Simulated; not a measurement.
# Calculated records

## Relaxing C(110) slab, H on both faces (240 atoms)

The cell holds 240 atoms: 180 C and 60 H. Cell: a = 12.611 Å, b = 10.701 Å, c = 18.086 Å, α = 90.0°, β = 90.0°, γ = 90.0°. It derives from C (diamond-structure). diamond-structure C (a = 3.567 A), (110) slab of 6 atomic planes, 5 x 3 surface cells, H on the broken bonds of both faces, 10 A of vacuum; displaced by a Gaussian of 0.02 A; then relaxed. Regions: slab, 180 atoms (180 C); hydrogen, 60 atoms (60 H). Vacuum lies along c.

| Quantity | Value |
| --- | --- |
| method | Kohn-Sham DFT, PBE+D3(BJ), PAW (set soft_2), plane waves |
| program | unnamed code |
| settings of one run | cutoff 420 eV, 1×1×1 k-mesh, fixed occupations, threads 4, repeats 1×1×1 |
| cost | 4 runs, 16 min in all on 4 threads of Arm Neoverse N1, shared host (the runs of this entry) |
| notes | One k-point samples the zone, so gaps and level spacings can miss the band edges. The program’s warnings: xc potential rough in thin density. |
| energy change in the relaxation | -30.03 meV/atom |
| r.m.s. displacement | 0.047 Å |
| largest displacement | 0.098 Å |
| free energy per atom | -192.2588 eV/atom |
| r.m.s. force component | 0.00694 eV/Å |
| spacing of highest filled and lowest empty level | 2.223 eV |
| potential in mid-vacuum, over the Fermi level | 3.188 eV |
| wall time of the 4 DFT runs | 16 min |

Relaxation lowers the energy by 30.0 meV/atom and moves atoms by 0.047 Å r.m.s.; the r.m.s. force component goes from 1.0 to 0.0069 eV/Å, and the gap from 2.14 to 2.22 eV. By the final cutoffs no bond was broken or made. First to last step the energy falls by 7.207 eV; the largest move, 0.10 Å, is that of H207.

[Hosts, paths, dates, database ids (printed as entryN), source tags and the programs' standing remarks are cut or masked in the printed files.]
